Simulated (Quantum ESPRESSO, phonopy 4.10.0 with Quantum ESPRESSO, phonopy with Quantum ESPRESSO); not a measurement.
**C, 3 layers: zone-centre modes from displaced atoms**

Is this structure of C, 3 layers stable at the zone centre?

Calculated with Quantum ESPRESSO 7.5; DFT PBE+D3(BJ), plane waves, GBRV ultrasoft pseudopotentials (first level).

### 1. Starting point

The cell holds 6 atoms: 6 C. Its edges and angles: a = 2.460 Å, b = 2.460 Å, c = 21.700 Å, α = 90.0°, β = 90.0°, γ = 120.0°. Vacuum lies along c.

### 2. Relaxing the cell, Quantum ESPRESSO PBE+D3(BJ)

A level has its own equilibrium cell, which is sought here; levels that aren't relaxed below take the first one's cell. Plane waves with GBRV ultrasoft potentials: the basis doesn't move with the atoms and converges with the cutoff.

Contents of relax.py:

```python
import os
import numpy as np
from ase.io import read, write
from ase.calculators.espresso import Espresso, EspressoProfile
from ase.constraints import FixSymmetry
from ase.optimize import BFGS
from ase.filters import FrechetCellFilter

def calculator(label):
    return Espresso(profile=EspressoProfile(command='mpirun -n 8 pw.x -nk 8', pseudo_dir=os.path.abspath('pseudo')), directory=label,
                    pseudopotentials={'C': 'C.upf'}, kpts=(12, 12, 1),
                    input_data=dict(ecutwfc=61.0, ecutrho=366.0, occupations='smearing', smearing='fd', degauss=0.00735, conv_thr=1e-10,
                                    mixing_beta=0.7, electron_maxstep=200, tprnfor=True, tstress=True, disk_io='none', vdw_corr='dft-d3', dftd3_version=4))

atoms = read('POSCAR')
atoms.set_constraint(FixSymmetry(atoms, symprec=1e-3))
atoms.calc = calculator('relax')
opt = BFGS(FrechetCellFilter(atoms, mask=[1, 1, 0, 0, 0, 1]), trajectory='relax.traj')
if not opt.run(fmax=0.002, steps=80):
    raise RuntimeError('relaxation not converged')
print('cell', atoms.cell.cellpar().round(4), 'volume per atom', round(atoms.get_volume() / len(atoms), 4))
```

Contents of POSCAR:

```
C 
 1.0000000000000000
     1.2300000000000000   -2.1304224933097191    0.0000000000000000
     1.2300000000000000    2.1304224933097191    0.0000000000000000
     0.0000000000000000    0.0000000000000000   21.6999999999999993
 C  
   6
Direct
 -0.0000000000000000  0.0000000000000000  0.3456221198156682
  0.3333333333333333  0.6666666666666666  0.3456221198156682
 -0.0000000000000000  0.0000000000000000  0.5000000000000000
  0.6666666666666667  0.3333333333333334  0.5000000000000000
 -0.0000000000000000  0.0000000000000000  0.6543778801843317
  0.3333333333333333  0.6666666666666666  0.6543778801843317
```

On the command line:

```bash
> python relax.py
```

Output:

```text
[banners, grids, parts of the stress and lines that vanish by symmetry left out]
[clock times left out]
Step          Energy          fmax
BFGS:    0     -938.742380        0.148918
BFGS:    1     -938.742975        0.123388
BFGS:    2     -938.744355        0.017839
BFGS:    3     -938.744365        0.013495
[...]
BFGS:   11     -938.745222        0.005003
BFGS:   12     -938.745225        0.000249
cell [  2.4652   2.4652  21.7     90.      90.     120.    ] volume per atom 19.0343
```

It took 1.9 min on 8 MPI ranks of Intel Xeon 6975P-C (Granite Rapids), shared host; 12 min of CPU time.

Step by step:

```csv
step,energy less that of the first step (eV),largest force (eV/Å),volume (Å³)
1,0.0000,0.0184,113.73
2,-0.0006,0.0137,113.81
3,-0.0020,0.0178,114.20
4,-0.0020,0.0135,114.20
5,-0.0020,0.0154,114.21
6,-0.0020,0.0201,114.21
7,-0.0021,0.0348,114.22
8,-0.0022,0.0490,114.23
9,-0.0024,0.0601,114.23
10,-0.0027,0.0511,114.23
11,-0.0028,0.0230,114.22
12,-0.0028,0.0050,114.21
13,-0.0028,0.0002,114.21
```

```csv
cell as run,before,after,change
a (Å),2.460,2.465,+0.2 %
b (Å),2.460,2.465,+0.2 %
```

The atoms that moved most (Å, along periodic axes as changes of fractional coordinates times the final cell, across vacuum about the mean position):

```csv
atom,dx,dy,dz,length
C2,0.000,0.000,-0.054,0.054
C6,0.000,0.000,0.054,0.054
C5,0.000,0.000,0.054,0.054
C1,0.000,0.000,-0.054,0.054
```

The relaxed structure:

```cif
data_structure
_symmetry_space_group_name_H-M 'P 1'
_symmetry_Int_Tables_number 1
_cell_length_a 2.4652
_cell_length_b 2.4652
_cell_length_c 21.7000
_cell_angle_alpha 90.000
_cell_angle_beta 90.000
_cell_angle_gamma 120.000
_cell_volume 114.21
loop_
_atom_site_label
_atom_site_type_symbol
_atom_site_fract_x
_atom_site_fract_y
_atom_site_fract_z
_atom_site_occupancy
C1 C 0.00000 0.00000 0.34315 1
C2 C 0.33333 0.66667 0.34312 1
C3 C 0.00000 0.00000 0.50000 1
C4 C 0.66667 0.33333 0.50000 1
C5 C 0.00000 0.00000 0.65685 1
C6 C 0.33333 0.66667 0.65688 1
```

Numbers from this step:

- area per atom: 0.877 Å²

The cutoff is raised for this step, since the stress converges more slowly than the forces and a low one would shrink the cell.

### 3. Displaced cells, Quantum ESPRESSO PBE+D3(BJ) (own cell)

At the zone centre all cells move alike, so single atoms of the unit cell are moved, by 0.02 Å along the few directions that symmetry leaves unlike.

Contents of forces.py:

```python
import os
import numpy as np
from ase.io import read, write
from ase.calculators.espresso import Espresso, EspressoProfile
from glob import glob

def calculator(label):
    return Espresso(profile=EspressoProfile(command='mpirun -n 8 pw.x -nk 8', pseudo_dir=os.path.abspath('pseudo')), directory=label,
                    pseudopotentials={'C': 'C.upf'}, kpts=(12, 12, 1),
                    input_data=dict(ecutwfc=45.0, ecutrho=270.0, occupations='smearing', smearing='fd', degauss=0.00735, conv_thr=1e-10,
                                    mixing_beta=0.7, electron_maxstep=200, tprnfor=True, tstress=False, disk_io='none', vdw_corr='dft-d3', dftd3_version=4))

forces = []
for name in sorted(glob('POSCAR-*')):
    atoms = read(name, format='vasp')
    atoms.calc = calculator(name.replace('POSCAR', 'disp'))
    forces.append(atoms.get_forces())
    print(name, 'energy', round(atoms.get_potential_energy(), 6), 'eV  largest force', round(float(abs(forces[-1]).max()), 5), 'eV/A', flush=True)
np.save('forces.npy', np.array(forces))
```

Contents of POSCAR:

```
C 
 1.0000000000000000
     1.2325901063201368   -2.1349086890532014    0.0000000000000000
     1.2325901063201368    2.1349086890532014    0.0000000000000000
     0.0000000000000000    0.0000000000000000   21.6999999999999993
 C  
   6
Direct
 -0.0000000000000000  0.0000000000000000  0.3431461000000000
  0.3333333333333333  0.6666666666666666  0.3431226000000000
 -0.0000000000000000  0.0000000000000000  0.5000000000000000
  0.6666666666666666  0.3333333333333333  0.5000000000000000
 -0.0000000000000000  0.0000000000000000  0.6568539000000000
  0.3333333333333333  0.6666666666666666  0.6568773999999999
```

Contents of displace.py:

```python
import phonopy
from phonopy.interface.calculator import read_crystal_structure, write_supercells_with_displacements

cell, info = read_crystal_structure('POSCAR', interface_mode='vasp')
ph = phonopy.Phonopy(cell, supercell_matrix=[1, 1, 1], primitive_matrix='P')
ph.generate_displacements(distance=0.02, is_diagonal=False)
write_supercells_with_displacements('vasp', ph.supercell, ph.supercells_with_displacements)
ph.save('phonopy_disp.yaml')
print(len(ph.supercells_with_displacements), 'displaced supercells of', len(ph.supercell), 'atoms')
```

On the command line:

```bash
> python displace.py
> python forces.py
```

Output:

```text
[banners, grids, parts of the stress and lines that vanish by symmetry left out]
POSCAR-001 energy -938.724596 eV  largest force 0.90868 eV/A
POSCAR-002 energy -938.731538 eV  largest force 0.33748 eV/A
[...]
POSCAR-009 energy -938.724281 eV  largest force 0.93458 eV/A
POSCAR-010 energy -938.731515 eV  largest force 0.33948 eV/A
```

It took 81 s on 8 MPI ranks; 8.4 min of CPU time.

The largest force components lie between 0.34 and 0.93 eV/Å. The forces are taken at 45 Ry, well under the cutoff of the relaxation, so they carry a larger basis error.

### 4. From forces to phonons, Quantum ESPRESSO PBE+D3(BJ) (own cell)

Forces over shifts give the constants, symmetry fills in the rest, and the drift of the forces is removed so that the acoustic modes vanish at Γ.

Contents of phonons.py:

```python
import numpy as np
import phonopy

ph = phonopy.load('phonopy_disp.yaml', produce_fc=False, is_nac=False)
f = np.load('forces.npy')
ph.forces = f - f.mean(axis=1, keepdims=True)
ph.produce_force_constants()
ph.symmetrize_force_constants()
ph.run_qpoints([[0, 0, 0]])
print('THz', np.round(ph.qpoints.frequencies[0], 3))
ph.set_irreps([0, 0, 0], degeneracy_tolerance=0.05)
ph.show_irreps()
```

On the command line:

```bash
> python phonons.py
```

Output:

```text
THz [-0.     0.     0.     0.453  0.453  0.847  0.847  1.722  2.91  26.099
 26.187 26.206 45.886 45.886 45.89  45.89  46.525 46.525]

-------------------------------
  Irreducible representations
-------------------------------
q-point: [0. 0. 0.]
Point group: -6m2
Point group at q-point: -6m2

Original rotation matrices:

     1         2         3         4         5         6
 --------  --------  --------  --------  --------  --------
  1  0  0  -1  1  0   0 -1  0   1  0  0  -1  1  0   0 -1  0
  0  1  0  -1  0  0   1 -1  0   0  1  0  -1  0  0   1 -1  0
  0  0  1   0  0 -1   0  0  1   0  0 -1   0  0  1   0  0 -1

     7         8         9        10        11        12
 --------  --------  --------  --------  --------  --------
  0 -1  0   1  0  0  -1  1  0   0 -1  0   1  0  0  -1  1  0
 -1  0  0   1 -1  0   0  1  0  -1  0  0   1 -1  0   0  1  0
  0  0 -1   0  0  1   0  0 -1   0  0  1   0  0 -1   0  0  1

Transformation matrix:

 1.000  0.000  0.000
 0.000  1.000  0.000
 0.000  0.000  1.000

Rotation matrices after transformation matrix:

     E        S3        C3        sgh       C3        S3
 --------  --------  --------  --------  --------  --------
  1  0  0  -1  1  0   0 -1  0   1  0  0  -1  1  0   0 -1  0
  0  1  0  -1  0  0   1 -1  0   0  1  0  -1  0  0   1 -1  0
  0  0  1   0  0 -1   0  0  1   0  0 -1   0  0  1   0  0 -1

    C'2       sgv       C'2       sgv       C'2       sgv
 --------  --------  --------  --------  --------  --------
  0 -1  0   1  0  0  -1  1  0   0 -1  0   1  0  0  -1  1  0
 -1  0  0   1 -1  0   0  1  0  -1  0  0   1 -1  0   0  1  0
  0  0 -1   0  0  1   0  0 -1   0  0  1   0  0 -1   0  0  1

Character table:

  1 (  -0.000): Not found. Try adjusting tolerance value in IRREPS.
    ( 3,   0.0) ( 2, 180.0) ( 0,   0.0) ( 1,   0.0) ( 0,   0.0) ( 2, 180.0)
    ( 1, 180.0) ( 1,   0.0) ( 1, 180.0) ( 1,   0.0) ( 1, 180.0) ( 1,   0.0)

  4 (   0.453): E''
    ( 2,   0.0) ( 1,   0.0) ( 1, 180.0) ( 2, 180.0) ( 1, 180.0) ( 1,   0.0)
    ( 0,   0.0) ( 0,   0.0) ( 0,   0.0) ( 0,   0.0) ( 0,   0.0) ( 0,   0.0)

  6 (   0.847): E'
    ( 2,   0.0) ( 1, 180.0) ( 1, 180.0) ( 2,   0.0) ( 1, 180.0) ( 1, 180.0)
    ( 0,   0.0) ( 0,   0.0) ( 0,   0.0) ( 0,   0.0) ( 0,   0.0) ( 0,   0.0)

  8 (   1.722): A1'
    ( 1,   0.0) ( 1,   0.0) ( 1,   0.0) ( 1,   0.0) ( 1,   0.0) ( 1,   0.0)
    ( 1,   0.0) ( 1,   0.0) ( 1,   0.0) ( 1,   0.0) ( 1,   0.0) ( 1,   0.0)

  9 (   2.910): A2''
    ( 1,   0.0) ( 1, 180.0) ( 1,   0.0) ( 1, 180.0) ( 1,   0.0) ( 1, 180.0)
    ( 1, 180.0) ( 1,   0.0) ( 1, 180.0) ( 1,   0.0) ( 1, 180.0) ( 1,   0.0)

 10 (  26.099): A2''
    ( 1,   0.0) ( 1, 180.0) ( 1,   0.0) ( 1, 180.0) ( 1,   0.0) ( 1, 180.0)
    ( 1, 180.0) ( 1,   0.0) ( 1, 180.0) ( 1,   0.0) ( 1, 180.0) ( 1,   0.0)

 11 (  26.187): Not found. Try adjusting tolerance value in IRREPS.
    ( 2,   0.0) ( 0,   0.0) ( 2,   0.0) ( 0,   0.0) ( 2,   0.0) ( 0,   0.0)
    ( 0,   0.0) ( 2,   0.0) ( 0,   0.0) ( 2,   0.0) ( 0,   0.0) ( 2,   0.0)

 13 (  45.886): Not found. Try adjusting tolerance value in IRREPS.
    ( 4,   0.0) ( 0,   0.0) ( 2, 180.0) ( 0,   0.0) ( 2, 180.0) ( 0,   0.0)
    ( 0,   0.0) ( 0,   0.0) ( 0,   0.0) ( 0,   0.0) ( 0,   0.0) ( 0,   0.0)

 17 (  46.525): E'
    ( 2,   0.0) ( 1, 180.0) ( 1, 180.0) ( 2,   0.0) ( 1, 180.0) ( 1, 180.0)
    ( 0,   0.0) ( 0,   0.0) ( 0,   0.0) ( 0,   0.0) ( 0,   0.0) ( 0,   0.0)
```

Numbers from this step:

```yaml
highest_optical_zone_centre_mode_no_lo_to_term: 1552 cm⁻¹
lowest_optical_zone_centre_mode: 15.11 cm⁻¹
```

No LO-TO term; unit eigenvectors of the mass-weighted matrix. Modes at Γ:

```csv
mode,frequency (cm⁻¹)
1,0.0
2,0.0
3,0.0
4,15.1
5,15.1
6,28.3
7,28.3
8,57.4
9,97.1
10,870.6
11,873.5
12,874.1
13,1530.6
14,1530.6
15,1530.7
16,1530.7
17,1551.9
18,1551.9
```

Displacements in mode 4 (15.1 cm⁻¹), the largest set to 1:
```
C1  -0.24 -1.00  0.00
C2  -0.24 -1.00  0.00
C3   0.00  0.00  0.00
C4   0.00  0.00  0.00
C5   0.24  1.00  0.00
C6   0.24  1.00  0.00
```

Displacements in mode 6 (28.3 cm⁻¹), the largest set to 1:
```
C1  -0.07 -0.50  0.00
C2  -0.07 -0.50  0.00
C3   0.14  1.00  0.00
C4   0.14  1.00  0.00
C5  -0.07 -0.50  0.00
C6  -0.07 -0.50  0.00
```

The lowest optical mode at Γ lies at 15 cm⁻¹. The 6 lowest optical modes, in which whole layers slide or breathe, lie at 15, 28, 57 and 97 cm⁻¹.

### 5. The level's own cell, Quantum ESPRESSO LDA

A level has its own equilibrium cell, which is sought here; levels that aren't relaxed below take the first one's cell. Plane waves with GBRV ultrasoft potentials: the basis doesn't move with the atoms and converges with the cutoff.

The potential files change with the level, under the same file names as before.

This step: DFT LDA, plane waves, GBRV ultrasoft pseudopotentials (Quantum ESPRESSO 7.5).

relax.py: that of step 2 with these lines changed.

```diff
@@ -12,3 +12,3 @@
                     input_data=dict(ecutwfc=61.0, ecutrho=366.0, occupations='smearing', smearing='fd', degauss=0.00735, conv_thr=1e-10,
-                                    mixing_beta=0.7, electron_maxstep=200, tprnfor=True, tstress=True, disk_io='none', vdw_corr='dft-d3', dftd3_version=4))
+                                    mixing_beta=0.7, electron_maxstep=200, tprnfor=True, tstress=True, disk_io='none'))
```

POSCAR is that of step 3.

On the command line:

```bash
> python relax.py
```

Output:

```text
[banners, grids, parts of the stress and lines that vanish by symmetry left out]
[clock times left out]
Step          Energy          fmax
BFGS:    0     -941.020662        0.577108
BFGS:    1     -941.029344        0.485035
BFGS:    2     -941.049558        0.011839
BFGS:    3     -941.049585        0.011150
[...]
BFGS:   11     -941.051506        0.003340
BFGS:   12     -941.051535        0.000840
cell [  2.4443   2.4443  21.7     90.      90.     120.    ] volume per atom 18.7131
```

Run time: 85 s. Hardware: 8 MPI ranks; 9.7 min of CPU time.

Relaxation path:

```csv
step,energy less that of the first step (eV),largest force (eV/Å),volume (Å³)
1,0.0000,0.0112,114.21
2,-0.0087,0.0107,113.89
3,-0.0289,0.0118,112.25
4,-0.0289,0.0111,112.29
5,-0.0289,0.0106,112.30
6,-0.0290,0.0140,112.34
7,-0.0291,0.0189,112.39
8,-0.0293,0.0270,112.46
9,-0.0300,0.0337,112.52
10,-0.0306,0.0297,112.48
11,-0.0308,0.0157,112.37
12,-0.0308,0.0033,112.29
13,-0.0309,0.0008,112.28
```

```csv
cell as run,before,after,change
a (Å),2.465,2.444,-0.8 %
b (Å),2.465,2.444,-0.8 %
```

The atoms that moved most (Å, along periodic axes as changes of fractional coordinates times the final cell, across vacuum about the mean position):

```csv
atom,dx,dy,dz,length
C1,0.000,0.000,0.087,0.087
C5,0.000,0.000,-0.087,0.087
C2,0.000,0.000,0.087,0.087
C6,0.000,0.000,-0.087,0.087
```

Final coordinates:

```
CELL_PARAMETERS angstrom
1.22215 -2.11682 0.00000
1.22215 2.11682 0.00000
0.00000 0.00000 21.70000
ATOMIC_POSITIONS crystal
C 0.00000 0.00000 0.34717
C 0.33333 0.66667 0.34715
C 0.00000 0.00000 0.50000
C 0.66667 0.33333 0.50000
C 0.00000 0.00000 0.65283
C 0.33333 0.66667 0.65285
```

Worked out from the results:

* area per atom: 0.862 Å²

The cutoff is raised for this step, since the stress converges more slowly than the forces and a low one would shrink the cell.

### 6. Forces on displaced atoms, Quantum ESPRESSO LDA (own cell)

forces.py: that of step 3 with these lines changed.

```diff
@@ -10,3 +10,3 @@
                     input_data=dict(ecutwfc=45.0, ecutrho=270.0, occupations='smearing', smearing='fd', degauss=0.00735, conv_thr=1e-10,
-                                    mixing_beta=0.7, electron_maxstep=200, tprnfor=True, tstress=False, disk_io='none', vdw_corr='dft-d3', dftd3_version=4))
+                                    mixing_beta=0.7, electron_maxstep=200, tprnfor=True, tstress=False, disk_io='none'))
```

Contents of POSCAR:

```
C 
 1.0000000000000000
     1.2221468927505590   -2.1168205125563997    0.0000000000000000
     1.2221468927505590    2.1168205125563997    0.0000000000000000
     0.0000000000000000    0.0000000000000000   21.6999999999999993
 C  
   6
Direct
 -0.0000000000000000  0.0000000000000000  0.3471749000000000
  0.3333333333333333  0.6666666666666667  0.3471458000000000
 -0.0000000000000000  0.0000000000000000  0.5000000000000000
  0.6666666666666667  0.3333333333333335  0.5000000000000000
 -0.0000000000000000  0.0000000000000000  0.6528251000000000
  0.3333333333333333  0.6666666666666667  0.6528542000000001
```

displace.py is that of step 3.

On the command line:

```bash
> python displace.py
> python forces.py
```

Output:

```text
[banners, grids, parts of the stress and lines that vanish by symmetry left out]
POSCAR-001 energy -941.029286 eV  largest force 0.95544 eV/A
POSCAR-002 energy -941.036591 eV  largest force 0.35328 eV/A
[...]
POSCAR-009 energy -941.028941 eV  largest force 0.98645 eV/A
POSCAR-010 energy -941.036616 eV  largest force 0.35362 eV/A
```

It took 57 s on 8 MPI ranks; 7.2 min of CPU time.

The largest force components lie between 0.35 and 0.99 eV/Å. The forces are taken at 45 Ry, well under the cutoff of the relaxation, so they carry a larger basis error.

### 7. Force constants by phonopy, Quantum ESPRESSO LDA (own cell)

phonons.py is that of step 4.

On the command line:

```bash
> python phonons.py
```

Output:

```text
THz [-0.    -0.     0.     0.501  0.501  0.993  0.993  1.742  2.922 26.633
 26.82  26.833 47.041 47.041 47.048 47.048 47.784 47.784]

-------------------------------
  Irreducible representations
-------------------------------
q-point: [0. 0. 0.]
Point group: -6m2
Point group at q-point: -6m2

Original rotation matrices:

     1         2         3         4         5         6
 --------  --------  --------  --------  --------  --------
  1  0  0  -1  1  0   0 -1  0   1  0  0  -1  1  0   0 -1  0
  0  1  0  -1  0  0   1 -1  0   0  1  0  -1  0  0   1 -1  0
  0  0  1   0  0 -1   0  0  1   0  0 -1   0  0  1   0  0 -1

     7         8         9        10        11        12
 --------  --------  --------  --------  --------  --------
  0 -1  0   1  0  0  -1  1  0   0 -1  0   1  0  0  -1  1  0
 -1  0  0   1 -1  0   0  1  0  -1  0  0   1 -1  0   0  1  0
  0  0 -1   0  0  1   0  0 -1   0  0  1   0  0 -1   0  0  1

Transformation matrix:

 1.000  0.000  0.000
 0.000  1.000  0.000
 0.000  0.000  1.000

Rotation matrices after transformation matrix:

     E        S3        C3        sgh       C3        S3
 --------  --------  --------  --------  --------  --------
  1  0  0  -1  1  0   0 -1  0   1  0  0  -1  1  0   0 -1  0
  0  1  0  -1  0  0   1 -1  0   0  1  0  -1  0  0   1 -1  0
  0  0  1   0  0 -1   0  0  1   0  0 -1   0  0  1   0  0 -1

    C'2       sgv       C'2       sgv       C'2       sgv
 --------  --------  --------  --------  --------  --------
  0 -1  0   1  0  0  -1  1  0   0 -1  0   1  0  0  -1  1  0
 -1  0  0   1 -1  0   0  1  0  -1  0  0   1 -1  0   0  1  0
  0  0 -1   0  0  1   0  0 -1   0  0  1   0  0 -1   0  0  1

Character table:

  1 (  -0.000): Not found. Try adjusting tolerance value in IRREPS.
    ( 3,   0.0) ( 2, 180.0) ( 0,   0.0) ( 1,   0.0) ( 0,   0.0) ( 2, 180.0)
    ( 1, 180.0) ( 1,   0.0) ( 1, 180.0) ( 1,   0.0) ( 1, 180.0) ( 1,   0.0)

  4 (   0.501): E''
    ( 2,   0.0) ( 1,   0.0) ( 1, 180.0) ( 2, 180.0) ( 1, 180.0) ( 1,   0.0)
    ( 0,   0.0) ( 0,   0.0) ( 0,   0.0) ( 0,   0.0) ( 0,   0.0) ( 0,   0.0)

  6 (   0.993): E'
    ( 2,   0.0) ( 1, 180.0) ( 1, 180.0) ( 2,   0.0) ( 1, 180.0) ( 1, 180.0)
    ( 0,   0.0) ( 0,   0.0) ( 0,   0.0) ( 0,   0.0) ( 0,   0.0) ( 0,   0.0)

  8 (   1.742): A1'
    ( 1,   0.0) ( 1,   0.0) ( 1,   0.0) ( 1,   0.0) ( 1,   0.0) ( 1,   0.0)
    ( 1,   0.0) ( 1,   0.0) ( 1,   0.0) ( 1,   0.0) ( 1,   0.0) ( 1,   0.0)

  9 (   2.922): A2''
    ( 1,   0.0) ( 1, 180.0) ( 1,   0.0) ( 1, 180.0) ( 1,   0.0) ( 1, 180.0)
    ( 1, 180.0) ( 1,   0.0) ( 1, 180.0) ( 1,   0.0) ( 1, 180.0) ( 1,   0.0)

 10 (  26.633): A2''
    ( 1,   0.0) ( 1, 180.0) ( 1,   0.0) ( 1, 180.0) ( 1,   0.0) ( 1, 180.0)
    ( 1, 180.0) ( 1,   0.0) ( 1, 180.0) ( 1,   0.0) ( 1, 180.0) ( 1,   0.0)

 11 (  26.820): Not found. Try adjusting tolerance value in IRREPS.
    ( 2,   0.0) ( 0,   0.0) ( 2,   0.0) ( 0,   0.0) ( 2,   0.0) ( 0,   0.0)
    ( 0,   0.0) ( 2,   0.0) ( 0,   0.0) ( 2,   0.0) ( 0,   0.0) ( 2,   0.0)

 13 (  47.041): Not found. Try adjusting tolerance value in IRREPS.
    ( 4,   0.0) ( 0,   0.0) ( 2, 180.0) ( 0,   0.0) ( 2, 180.0) ( 0,   0.0)
    ( 0,   0.0) ( 0,   0.0) ( 0,   0.0) ( 0,   0.0) ( 0,   0.0) ( 0,   0.0)

 17 (  47.784): E'
    ( 2,   0.0) ( 1, 180.0) ( 1, 180.0) ( 2,   0.0) ( 1, 180.0) ( 1, 180.0)
    ( 0,   0.0) ( 0,   0.0) ( 0,   0.0) ( 0,   0.0) ( 0,   0.0) ( 0,   0.0)
```

Worked out from the results:

```yaml
highest_optical_zone_centre_mode_no_lo_to_term: 1594 cm⁻¹
lowest_optical_zone_centre_mode: 16.7 cm⁻¹
```

No LO-TO term; unit eigenvectors of the mass-weighted matrix. Modes at Γ:

```csv
mode,frequency (cm⁻¹)
1,0.0
2,0.0
3,0.0
4,16.7
5,16.7
6,33.1
7,33.1
8,58.1
9,97.5
10,888.4
11,894.6
12,895.1
13,1569.1
14,1569.1
15,1569.3
16,1569.3
17,1593.9
18,1593.9
```

The highest optical mode goes from 1552 cm⁻¹ in the first level to 1594 cm⁻¹, in a cell 1.7 % smaller, which alone would push it that way. The 6 lowest optical modes, in which whole layers slide or breathe, lie at 17, 33, 58 and 97 cm⁻¹.

(Continued in part 2 of 2.)

[Host names and launcher messages were left out of these logs when they were recorded.]

[Logs are printed without paths, hosts, clocks, repeated set-up lines and the standing remarks that a program may print on its own settings, such as how far it seeks lower states.]

[Hosts, paths, dates, database ids (printed as entryN), source tags and the programs' standing remarks are cut or masked in the printed files.]
